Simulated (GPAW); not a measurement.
# Calculated records

```json
{"subject": "wurtzite (GaN)₁₋ₓ(AlN)ₓ at x = 0.25: the N K absorption edge", "lattice_ang": [[6.3395, 0.0, 0.0], [0.0, 5.4902, 0.0], [0.0, 0.0, 5.1342]], "atoms": [["Ga", 0.0044, 0.999, 1.0], ["N", 0.0085, 0.3374, 0.1178], ["Ga", 0.0036, 0.3341, 0.5], ["N", 0.0088, 0.9957, 0.6181], ["Al", 0.2498, 0.5028, 0.9997], ["N", 0.2504, 0.8219, 0.1326], ["Al", 0.2502, 0.8305, 0.4998], ["N", 0.2497, 0.5114, 0.6325], ["Ga", 0.4963, 0.999, 1.0], ["N", 0.4911, 0.3373, 0.1177], ["Ga", 0.4955, 0.334, 0.5], ["N", 0.4916, 0.9955, 0.618], ["Ga", 0.7498, 0.498, 0.0012], ["N", 0.7503, 0.8353, 0.1203], ["Ga", 0.7502, 0.8348, 0.5011], ["N", 0.7495, 0.4976, 0.6206]], "method": "X-ray absorption from dipole matrix elements to empty bands, plane-wave PAW LDA (and 2 further levels or steps)", "program": "GPAW 26.7.0", "settings_of_one_run": "absorber element N, edge K, core hole XCH, cutoff 500 eV, 3×3×3 k-mesh, smearing width 0.04 eV, charge keyword -1 e, hole distance 5.134 Å, k mesh spectrum 4×4×5, empty bands 93, core width tabulated 0.1163 eV", "cost": "6 runs, 6.8 min in all on 4 MPI ranks of Arm Neoverse V2, shared host (the runs of this entry)", "notes": "The holes are only 5.1 Å apart, so the shape is probably not converged with cell size; no larger cell was run here. The mesh is coarse (0.29 Å⁻¹ between points), so small maxima may be mesh ripples.", "results": {"absorber_and_edge": "N K, atom 2 of the ground-state input (counted from 1)", "surroundings": "1 Al at 1.88 Å, 2 Ga at 1.95 Å and 1 Ga at 1.96 Å (distorted tetrahedral)", "highest_intensity_below_16_ev": "4.6 eV above the zero, height 2.55", "photon_energy_of_the_zero_with_the_added_terms": "395.3 eV (raw 403.1 eV; LDA puts this hole about 4 eV below PBE, itself good to a few eV)"}}
```

[Logs are printed without paths, hosts, clocks, repeated set-up lines and the standing remarks that a program may print on its own settings, such as how far it seeks lower states.]

[Hosts, paths, dates, database ids (printed as entryN), source tags and the programs' standing remarks are cut or masked in the printed files.]

[Lists of maxima count a maximum above −3 eV only where it reaches 4 % of the highest in the window and stands out from its surroundings by 2 % of it (1.5 % where it reaches 55 %); shoulders and weaker maxima are passed over, and of the rest the first, up to two pre-edge ones and the few strongest are named.]
